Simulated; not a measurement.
# Al(111) / 5.0 Å vacuum / Tc(0001): current against voltage

Do two unlike metals across vacuum rectify? Test case: Al(111) / 5.0 Å vacuum / Tc(0001).

Calculated with an electronic-structure code; plane-wave DFT, PBE, PAW files; density and current solved under bias between two reservoirs (Landauer), atoms on ideal sites; PAW set dft+soft_1.

### 1. Set-up

The cell holds 23 atoms: 11 Al and 12 Tc. Cell: a = 2.862 Å, b = 2.862 Å, c = 64.536 Å, α = 90.0°, β = 90.0°, γ = 120.0°. It derives from Al and Tc. Regions: left lead, 11 atoms (11 Al); right lead, 12 atoms (12 Tc). Vacuum lies along c.

### 2. Current against voltage

The density is solved on a 8×8 mesh with one point along the slab's normal, since vacuum closes the cell; the transmission takes a finer 22×22 mesh, because tunnelling weighs small parts of the zone. The current is taken at 300 K, and the energy step of 0.036 eV resolves that Fermi function; the density is filled with the wider smearing of 0.1 eV, which the coarser mesh needs. The outer part of each lead acts as a reservoir. Both signs of the bias are run because the two electrodes differ.

Contents of input.yaml:

```yaml
crystal:
  lattice:
    - [2.862347037, 0.0, 0.0]
    - [-1.4311735185, 2.4788652485, 0.0]
    - [0.0, 0.0, 64.5363091577]
  atoms:
    - { symbol: Al, position: [0.0, 0.0, 0.1084660727] }
    - { symbol: Al, position: [0.3333333333, 0.6666666667, 0.1446797422] }
    - { symbol: Al, position: [0.6666666667, 0.3333333333, 0.1808934116] }
    - { symbol: Al, position: [0.0, 0.0, 0.2171070811] }
    - { symbol: Al, position: [0.3333333333, 0.6666666667, 0.2533207506] }
    - { symbol: Al, position: [0.6666666667, 0.3333333333, 0.2895344201] }
    - { symbol: Al, position: [0.0, 0.0, 0.3257480896] }
    - { symbol: Al, position: [0.3333333333, 0.6666666667, 0.361961759] }
    - { symbol: Al, position: [0.6666666667, 0.3333333333, 0.3981754285] }
    - { symbol: Al, position: [0.0, 0.0, 0.434389098] }
    - { symbol: Al, position: [0.3333333333, 0.6666666667, 0.4706027675] }
    - { symbol: Tc, position: [0.3333333333, 0.6666666667, 0.5480785337] }
    - { symbol: Tc, position: [0.6666666667, 0.3333333333, 0.5793017513] }
    - { symbol: Tc, position: [0.3333333333, 0.6666666667, 0.6105249689] }
    - { symbol: Tc, position: [0.6666666667, 0.3333333333, 0.6417481865] }
    - { symbol: Tc, position: [0.3333333333, 0.6666666667, 0.6729714041] }
    - { symbol: Tc, position: [0.6666666667, 0.3333333333, 0.7041946217] }
    - { symbol: Tc, position: [0.3333333333, 0.6666666667, 0.7354178393] }
    - { symbol: Tc, position: [0.6666666667, 0.3333333333, 0.7666410569] }
    - { symbol: Tc, position: [0.3333333333, 0.6666666667, 0.7978642745] }
    - { symbol: Tc, position: [0.6666666667, 0.3333333333, 0.8290874921] }
    - { symbol: Tc, position: [0.3333333333, 0.6666666667, 0.8603107097] }
    - { symbol: Tc, position: [0.6666666667, 0.3333333333, 0.8915339273] }
kpoints:
  mp_grid: { grid: [8, 8, 1] }
hamiltonian:
  xc: pbe
  pseudopotentials: { kind: paw, paw: { Al: "soft_1/Al.paw" } }
scf:
  occupations: { method: fermi_dirac, width: 0.1 }
  max_iter: 80
output:
  current_voltage:
    leads: [[4, 5], [16, 18]]
    bias: [0.8, -0.8, 1.6, -1.6]
    kmesh: [22, 22]
    de: 0.036
    electrode_ends: [10, 11]
  write_potential: true
  write_density: true
  volumetric_format: npy
  elf: true
```

Launch:

```
> dft run input.yaml --threads 4 --pin off --max-ram 15360MiB --backend cpu --events-out ev --progress --plain --runs-dir out
```

Numbers of over 12 decimals in the logs are rounded to 6 here.

What it wrote:

```text
Engine: dft, aarch64-unknown-linux-gnu
Pseudopotentials: kind: paw
Pseudopotential: Al, paw, valence charge 3, recommended cutoff 420 eV (normal), soft_1/Al.paw
Pseudopotential: Tc, paw, valence charge 15, recommended cutoff 500 eV (normal), Tc.paw
Functional definition: PBE
  parameter kappa = 0.804
  parameter beta = 0.066725
  exchange = pbe_x(kappa = kappa, mu = beta*pi^2/3)
  correlation = pbe_c(beta = beta)
Crystal: 23 atoms, lattice volume = 457.909 Å³
Basis set: ecut = 500 eV, 11539 PW (Γ)
Bands: 130, of which v1, the nominal top of the filled ones, is band 107 counted from 1 (106 counted from 0)
Symmetry: 6 space group operations
Space group: P3m1 (ITA 156), of the structure as read, at distance tolerance 7.7e-5 Å
k-points: 10 of 64 (time reversal used)
Non-local potential: Al, projectors of the file, l = 0: 2, l = 1: 2, l = 2: 1
Non-local potential: Tc, projectors of the file, l = 0: 3, l = 1: 3, l = 2: 2, l = 3: 2
PAW form: soft (Blöchl's): semilocal exchange-correlation on the pseudo side does not see the compensation charge
PAW one-centre angular grid: Al, 110 points (default); XC on 64 Gauss nodes
PAW one-centre angular grid: Tc, 590 points (default); XC on 64 Gauss nodes
Initial wavefunctions: pseudopotential atomic-orbital guess
Functional: x = pbe(κ = 0.804, μ = 0.219515), c = pbe(β = 0.066725)
SCF iter   1: F=—  HF=-70700.823449 eV  |F-HF|=—  |Δ(HF+E_count)|=         —  Δρ=5.12e-2  dr2=6.57e3  ethr=3.10e-3  ⟨swp⟩=8.9  Hψ=5981  notcnv=0
preconditioner: auto → LDOS  [metal: Δε(μ)=0.101 eV  Ē_g=4.912 eV  σ=0.100 eV  W_gap=0.24  n_scr=48 (ndim 8)  ℏωp=18.8 eV  f_vac=0.177  D(μ)=11.65/eV (n_scr^D=44)  β→1.0]
SCF iter   2: F=—  HF=-70689.502689 eV  |F-HF|=—  |Δ(HF+E_count)|=    1.13e1  Δρ=4.15e-2  dr2=2.05e3  ethr=3.10e-3  ⟨swp⟩=5.2  Hψ=3537  notcnv=0  defer=1
SCF iter   3: F=—  HF=-70685.088687 eV  |F-HF|=—  |Δ(HF+E_count)|=    4.41e0  Δρ=7.05e-3  dr2=1.52e1  ethr=3.10e-3  ⟨swp⟩=4.6  Hψ=2399  notcnv=0  defer=1
SCF iter   4: F=—  HF=-70684.980972 eV  |F-HF|=—  |Δ(HF+E_count)|=   1.08e-1  Δρ=1.92e-3  dr2=4.97e-1  ethr=3.10e-3  ⟨swp⟩=1.5  Hψ=1487  notcnv=0
SCF iter   5: F=—  HF=-70684.969378 eV  |F-HF|=—  |Δ(HF+E_count)|=   1.16e-2  Δρ=5.66e-4  dr2=2.53e-2  ethr=2.33e-4  ⟨swp⟩=2.0  Hψ=1852  notcnv=0
SCF iter   6: F=—  HF=-70684.967768 eV  |F-HF|=—  |Δ(HF+E_count)|=   1.61e-3  Δρ=1.15e-4  dr2=3.87e-4  ethr=1.19e-5  ⟨swp⟩=1.8  Hψ=1630  notcnv=0
SCF iter   7: F=—  HF=-70684.967803 eV  |F-HF|=—  |Δ(HF+E_count)|=   3.52e-5  Δρ=3.30e-5  dr2=8.36e-5  ethr=1.82e-7  ⟨swp⟩=2.3  Hψ=2231  notcnv=0
SCF iter   8: F=—  HF=-70684.967261 eV  |F-HF|=—  |Δ(HF+E_count)|=   5.42e-4  Δρ=8.17e-6  dr2=8.87e-6  ethr=3.93e-8  ⟨swp⟩=1.4  Hψ=1420  notcnv=0
SCF iter   9: F=—  HF=-70684.967261 eV  |F-HF|=—  |Δ(HF+E_count)|=   2.14e-7  Δρ=2.52e-6  dr2=8.02e-7  ethr=4.16e-9  ⟨swp⟩=1.9  Hψ=1498  notcnv=0
SCF iter  10: F=-70684.967261 eV  HF=-70684.967261 eV  |F-HF|=1.47e-8  |Δ(HF+E_count)|=   2.74e-8  Δρ=1.00e-6  dr2=1.92e-8  ethr=4.69e-11  ⟨swp⟩=10.6  Hψ=4303  notcnv=0
SCF 1 converged in 10 iterations: F = -70684.967261 eV  dr2 = 1.92e-8
  greatest PAW one-centre occupation: 0.990 electrons in one spin orbital (limit 2), on the Tc atom at site 19 (counted from 0), in its partial waves of l = 0
bias +0 V, iteration  1: dr2 2.85e-1 eV, mean Fermi level 10.6177 eV
bias +0 V, iteration  2: dr2 3.34e-3 eV, mean Fermi level 10.6201 eV
bias +0 V, iteration  3: dr2 1.04e-4 eV, mean Fermi level 10.6211 eV
bias +0 V, iteration  4: dr2 1.06e-5 eV, mean Fermi level 10.6211 eV
bias +0 V, iteration  5: dr2 1.10e-6 eV, mean Fermi level 10.6211 eV
bias +0 V, iteration  6: dr2 3.73e-8 eV, mean Fermi level 10.6211 eV
bias +0.8 V, iteration  1: dr2 7.05e2 eV, mean Fermi level 10.8248 eV
bias +0.8 V, iteration  2: dr2 1.03e1 eV, mean Fermi level 10.6291 eV
bias +0.8 V, iteration  3: dr2 2.18e-2 eV, mean Fermi level 10.6052 eV
bias +0.8 V, iteration  4: dr2 1.67e-3 eV, mean Fermi level 10.6056 eV
bias +0.8 V, iteration  5: dr2 1.63e-4 eV, mean Fermi level 10.6059 eV
bias +0.8 V, iteration  6: dr2 9.10e-6 eV, mean Fermi level 10.6061 eV
bias +0.8 V, iteration  7: dr2 1.03e-6 eV, mean Fermi level 10.6061 eV
bias +0.8 V, iteration  8: dr2 3.05e-8 eV, mean Fermi level 10.6061 eV
bias -0.8 V, iteration  1: dr2 6.84e-1 eV, mean Fermi level 10.6286 eV
bias -0.8 V, iteration  2: dr2 1.13e-2 eV, mean Fermi level 10.6291 eV
bias -0.8 V, iteration  3: dr2 5.14e-4 eV, mean Fermi level 10.6291 eV
bias -0.8 V, iteration  4: dr2 5.18e-5 eV, mean Fermi level 10.6292 eV
bias -0.8 V, iteration  5: dr2 6.65e-6 eV, mean Fermi level 10.6291 eV
bias -0.8 V, iteration  6: dr2 1.35e-6 eV, mean Fermi level 10.6290 eV
bias -0.8 V, iteration  7: dr2 8.81e-8 eV, mean Fermi level 10.6290 eV
bias +1.6 V, iteration  1: dr2 4.10e0 eV, mean Fermi level 10.5873 eV
bias +1.6 V, iteration  2: dr2 5.68e-1 eV, mean Fermi level 10.5935 eV
bias +1.6 V, iteration  3: dr2 1.40e-2 eV, mean Fermi level 10.5943 eV
bias +1.6 V, iteration  4: dr2 2.62e-3 eV, mean Fermi level 10.5951 eV
bias +1.6 V, iteration  5: dr2 6.27e-4 eV, mean Fermi level 10.5944 eV
bias +1.6 V, iteration  6: dr2 1.17e-4 eV, mean Fermi level 10.5941 eV
bias +1.6 V, iteration  7: dr2 3.41e-6 eV, mean Fermi level 10.5941 eV
bias +1.6 V, iteration  8: dr2 2.84e-7 eV, mean Fermi level 10.5941 eV
bias +1.6 V, iteration  9: dr2 8.35e-8 eV, mean Fermi level 10.5941 eV
bias -1.6 V, iteration  1: dr2 1.43e0 eV, mean Fermi level 10.6375 eV
bias -1.6 V, iteration  2: dr2 8.55e-2 eV, mean Fermi level 10.6353 eV
bias -1.6 V, iteration  3: dr2 3.11e-3 eV, mean Fermi level 10.6376 eV
bias -1.6 V, iteration  4: dr2 2.72e-4 eV, mean Fermi level 10.6373 eV
bias -1.6 V, iteration  5: dr2 6.64e-6 eV, mean Fermi level 10.6371 eV
bias -1.6 V, iteration  6: dr2 1.76e-6 eV, mean Fermi level 10.6372 eV
bias -1.6 V, iteration  7: dr2 2.97e-7 eV, mean Fermi level 10.6372 eV
bias -1.6 V, iteration  8: dr2 2.08e-8 eV, mean Fermi level 10.6372 eV
transmission: 212 of 2080 steps passed
transmission: 418 of 2080 steps passed
[...]
transmission: 2080 of 2080 steps passed
WARN: The output density's exchange-correlation potential varies sharply where the density is thin. Do not read a vacuum level from v_tot or v_xc, or from such a field of the output density. On a cell that repeats whose density bears no net charge and no dipole along the vacuum's axis use v_es (v_loc + v_h of the components); under efield.dipole_correction with no amplitude use v_es + v_field, which holds any externa [...]
SCF converged after 10 iterations
Free energy (F): -70684.967261 eV
Harris-Foulkes:  -70684.967261 eV  (|F-HF|=1.47e-8)
Internal energy: -70684.299371 eV  (E = F + TS)
E sigma→0 (E₀):  -70684.633316 eV
Entropy (-TS):   -0.667891 eV (-29.039 meV/atom)
Fermi energy:    10.611813 eV
--- Per-component energies (eV) ---
  E_band       = -2496.153963
  E_kinetic    = 7734.850320
  E_local      = -1286054.465795  (includes V_loc(G=0)·N_el)
  E_nonlocal   = 3544.005459
  E_hartree    = 638808.953141
  E_xc         = -3285.382184
  E_vxc        = -3856.090823  (∫ρ·V_xc dr)
  E_paw        = -44502.808967  (= ΣΔE_a)
  E_vpaw       = -1482.278592  (= ΣTr[D̂ρ^β])
  E_aug_tail   = -0.000302  (compensation charges beyond the density's cutoff)
  E_ewald      = 613070.548957
  E_smearing   = -0.667891  (= −TS)
  E_closure    = 0.000000  (closes the sum)
  Σ components = -70684.967261   (vs F -70684.967261, Δ=0.00e0)
--- Band table (eV; the first three rows and the last of 10) ---
  k-point 0: bands = [... 103 lower, 9.7660, 9.9110, 9.9547, 10.1502, 10.1502, 10.1550, 10.2857, 10.3336, ... 19 higher]
  k-point 1: bands = [... 103 lower, 9.9202, 10.0490, 10.0960, 10.2201, 10.2654, 10.2922, 10.4748, 10.6380, ... 19 higher]
  k-point 2: bands = [... 103 lower, 10.3716, 10.4121, 10.4169, 10.5669, 10.5711, 10.5865, 10.7895, 10.9837, ... 19 higher]
  k-point 9: bands = [... 103 lower, 9.9916, 10.0827, 10.3227, 10.3919, 10.4785, 10.4847, 10.6291, 10.6904, ... 19 higher]
--- Current–voltage curve ---
  leads      : [4, 5] from 7.00 to 30.37 and [16, 18] from 35.37 to 57.54 Å, reservoirs outside 21.87 and 43.43
  electrodes : end at 30.37 and 35.37 Å
  density    : 171 bands, filled at a thermal energy of 1.000e-1 eV; current at 300 K
  bias (V)   current (A)   every other point   every other energy   edges, levels   drop (V)   electrons moved   misfit (meV)   iterations
        +0      0.0000e0            0.0000e0             0.0000e0        0.0000e0     +0.000            0.00e0           47.7   6
      +0.8     4.8883e-6           3.9070e-6            4.8852e-6       1.5004e-7     +0.761           8.32e-3           60.1   8
      -0.8    -5.9238e-6          -5.6625e-6           -5.9317e-6       1.5503e-8     -0.764          -1.26e-2           44.3   7
      +1.6     1.1247e-5           1.0851e-5            1.1254e-5       2.0597e-7     +1.521           1.63e-2          103.4   9
      -1.6    -1.3214e-5          -1.2715e-5           -1.3221e-5       4.6028e-8     -1.517          -2.41e-2           41.5   8
  At 0 V the conductance is 5.7701e-6 S, 8.1322e13 S/m².
```

Wall time 27 min (4 threads of Arm Neoverse V1, shared host); peak memory 2.8 GiB; 80 min of CPU time.

Reading the cycles: dr2 is the Hartree energy of the density residual (eV), the measure of convergence; HF is the Harris–Foulkes estimate of the energy, which meets the free energy F at convergence.

This step gave:

* free energy: -70684.9673 eV
* energy at zero smearing: -70684.6333 eV
* Fermi energy: 10.61 eV
* conductance at 0 V: 8.13e13 S/m²
* conductance at 0 V per cell: 0.07447 G₀
* current at 0.8 V: 4.89e-6 A
* voltage drop at 0.8 V: 0.7612 V
* current at -0.8 V: -5.92e-6 A
* voltage drop at -0.8 V: -0.7640 V
* current at 1.6 V: 1.12e-5 A
* voltage drop at 1.6 V: 1.521 V
* current at -1.6 V: -1.32e-5 A
* voltage drop at -1.6 V: -1.517 V
* cell area: 7.095 Å²
* I/V at the lowest positive bias, per cell: 0.07886 G₀

Cell area 7.095 Å². Current through one cell, I against bias:

```
bias (V)  current through one cell, I (μA)
   -1.60                             -13.2
   -0.80                             -5.92
    0.00                                 0
    0.80                              4.89
    1.60                              11.2
```

Curves for up to five of the biases; the window between the two Fermi levels is ±V/2. Transmission per spin, zone mean against energy, zero at the mean Fermi level; read off at these points:

```
energy (eV)     0 V   0.8 V  -0.8 V   1.6 V  -1.6 V
     -1.080       -       -       -  0.0461  0.0413
     -0.972       -       -       -  0.0406  0.0429
     -0.864       -       -       -  0.0548  0.0436
     -0.756       -       -       -  0.0452  0.0559
     -0.648       -  0.0509  0.0847  0.0360   0.101
     -0.540       -  0.0678  0.0888  0.0346  0.0790
     -0.432       -  0.0560   0.124  0.0625   0.106
     -0.324       -  0.0618   0.117  0.0472   0.107
     -0.216  0.0800  0.0492   0.105  0.0612  0.0957
     -0.108  0.0731  0.0772  0.0916  0.0912   0.134
      0.000  0.0744  0.0665  0.0847   0.112   0.143
      0.036  0.0768  0.0775  0.0645   0.123   0.133
      0.108  0.0683  0.0878  0.0907   0.136   0.119
      0.180  0.0718  0.0898  0.0946   0.113   0.110
      0.216  0.0708  0.0906  0.0947   0.121   0.115
      0.252  0.0739  0.0802  0.0922   0.126   0.107
      0.324       -   0.130  0.0882  0.0889  0.0997
      0.432       -   0.144   0.119   0.130   0.101
      0.540       -   0.153  0.0848   0.133   0.113
      0.648       -   0.121  0.0797   0.119   0.108
      0.756       -       -       -   0.110   0.121
      0.864       -       -       -   0.130   0.115
      0.972       -       -       -   0.102  0.0966
      1.080       -       -       -   0.127  0.0991
```

Open channels of the leads at 0 V, zone mean against energy, zero at the Fermi level:

```
energy (eV)  channels left  channels right
     -0.288           1.29            1.74
     -0.252           1.30            1.82
     -0.216           1.25            1.79
     -0.180           1.28            1.84
     -0.144           1.30            1.85
     -0.108           1.33            1.78
     -0.072           1.33            1.69
     -0.036           1.33            1.70
      0.000           1.33            1.82
      0.036           1.30            1.72
      0.072           1.33            1.72
      0.108           1.33            1.74
      0.144           1.35            1.63
      0.180           1.37            1.51
      0.216           1.39            1.48
      0.252           1.42            1.52
      0.288           1.37            1.40
```

Table of Hartree potential energy less that at 0 V, planar mean by z:

```
z (Å)  0.8 V (eV)  -0.8 V (eV)  1.6 V (eV)  -1.6 V (eV)
    0     -0.0271       0.0054     -0.0500       0.0170
    5       0.344       -0.367       0.698       -0.732
   10       0.382       -0.386       0.769       -0.777
   15       0.376       -0.384       0.752       -0.766
   20       0.371       -0.368       0.739       -0.731
   25       0.368       -0.373       0.735       -0.739
   30       0.368       -0.374       0.729       -0.736
   35      -0.355        0.371      -0.716        0.721
   40      -0.386        0.389      -0.774        0.764
   45      -0.397        0.393      -0.795        0.783
   50      -0.413        0.404      -0.822        0.809
   55      -0.416        0.408      -0.828        0.817
   60      -0.366        0.360      -0.733        0.720
```

ELF in the ca plane at fractional y = 0.667, with atoms of Al and Tc within 0.2 Å of it. It is the smooth field of the valence electrons, not physical close to the nuclei.

Ten even steps from '0' (0.02) to '9' (0.72), each cell a mean:
```
67778888767766799974100012343333335533433343
67778888767766799974100013344333335533433343
78887667888777789985200011234543433333344433
88875445788887424897300000269985443343589853
88764334678886142598400000289596344443795873
88764234678886152498400000288487344443784873
88875445788887313797300000269995443343599953
78887667888777779985200011235543433333345433
```
Columns run along c (16.0 Å, from fractional 0.39 to 0.63 of the cell), rows up along a (2.9 Å). Atoms in or near the plane, at fractional coordinates: Al at (0.47, 0.33), Tc at (0.55, 0.33), Tc at (0.61, 0.33).

Valence density in the ca plane at fractional y = 0.667, with atoms of Al and Tc within 0.2 Å of it. It is the smooth field of the valence electrons, not physical close to the nuclei.

Values in e/Å³, 5 rows by 16 columns, each cell a mean:
```
0.2 0.2 0.2 0.2 0.2 0.2 0.1 0.0 0.0 0.1 0.3 0.3 1.0 0.5 0.3 0.3
0.2 0.2 0.2 0.2 0.2 0.2 0.1 0.0 0.0 0.1 0.8 0.5 0.7 0.4 0.9 0.5
0.2 0.2 0.1 0.2 0.2 0.1 0.1 0.0 0.0 0.3 5.3 2.0 0.3 0.5 5.1 2.2
0.2 0.2 0.1 0.2 0.2 0.1 0.1 0.0 0.0 0.4 6.2 2.5 0.3 0.6 6.0 2.8
0.2 0.2 0.2 0.2 0.2 0.2 0.1 0.0 0.0 0.2 1.9 0.8 0.5 0.4 1.9 0.8
```
Columns run along c (16.0 Å, from fractional 0.39 to 0.63 of the cell), rows up along a (2.9 Å). Atoms in or near the plane, at fractional coordinates: Al at (0.47, 0.33), Tc at (0.55, 0.33), Tc at (0.61, 0.33).

Electrostatic potential energy in the ca plane at fractional y = 0.667, with atoms of Al and Tc within 0.2 Å of it. With pseudopotentials it is smooth inside the atoms' cores, unlike the true potential.

Ten even steps from '0' (-104 eV) to '9' (15 eV), each cell a mean:
```
98889999888999999999999999999999987889999999
98889999888999999999999999999999987789999999
99889999989999888999999999998889998899988899
99999999999998888899999999974358999999843479
99999999999998899899999999860016999999600059
99999999999998999889999999850006999999600059
99999999999998888899999999973247999999742379
99999999989999888999999999998789998899987899
```
Columns run along c (16.0 Å, from fractional 0.39 to 0.63 of the cell; values clipped at the 3rd and 97th percentile), rows up along a (2.9 Å). Atoms in or near the plane, at fractional coordinates: Al at (0.47, 0.33), Tc at (0.55, 0.33), Tc at (0.61, 0.33).

The biased cycles converged, and the potential of a lead differs from one period to the next by at most 103 meV, more than the few hundredths of an eV wanted.

By hand: at 1.6 V the transmission averages 0.0906 per spin between −V/2 and V/2, so I ≈ G0 T V = 7.748×10⁻⁵ S × 0.0906 × 1.6 V = 1.1e-5 A, against 1.1e-5 A from the program's sum.

### 3. Differences of the sweep

This step: plane-wave DFT, PBE, PAW files; density and current solved under bias between two reservoirs (Landauer), differences of the sweep; PAW set dft+soft_1.

dI/dV by differences against bias:

```
bias (V)  dI/dV by differences (G0 a cell)
  -1.200                             0.118
  -0.400                            0.0956
   0.400                            0.0789
   1.200                             0.103
```

Rectification, by row:

```
|V| (V)  I(+V) / |I(-V)|
    0.8           0.8252
    1.6           0.8511
```

### 4. Outcome

- conductance at 0 V: 8.1e13 S/m²
- current density at -1.6 V: -1.86e14 A/m²
- current density at -0.8 V: -8.35e13 A/m²
- current density at 0.8 V: 6.89e13 A/m²
- current density at 1.6 V: 1.59e14 A/m²
- voltage drop at 1.6 V: 1.52 V

**Reading.** The junction passes 1.6e14 A/m² at 1.6 V and has a conductance of 8.1e13 S/m² at 0 V. With 0.074 G0 per surface cell the junction lies between tunnelling and contact. 95.1 % of the bias falls between the cuts in the two leads at 1.6 V, the rest at the reservoirs. From 0.8 to 1.6 V in size, I/V changes by a factor of 1.2 on the positive branch (superlinear) and 1.1 on the negative one (near linear). At ±1.6 V the current is 1.2 times larger when the upper lead has the higher Fermi level, and the half mesh gives the same sense (1.2). The leads' potential fails to repeat by up to 103 meV, more than the few hundredths of an eV wanted. On every other k-point the current differs by up to 20 % (at 0.8 V), so the mesh isn't converged. Tc(0001) is stretched by 4.5 % in plane to fit Al(111), at its own atomic volume.

[Logs are printed without paths, hosts, clocks, repeated set-up lines and the standing remarks that a program may print on its own settings, such as how far it seeks lower states.]

[Hosts, paths, dates, database ids (printed as entryN), source tags and the programs' standing remarks are cut or masked in the printed files.]
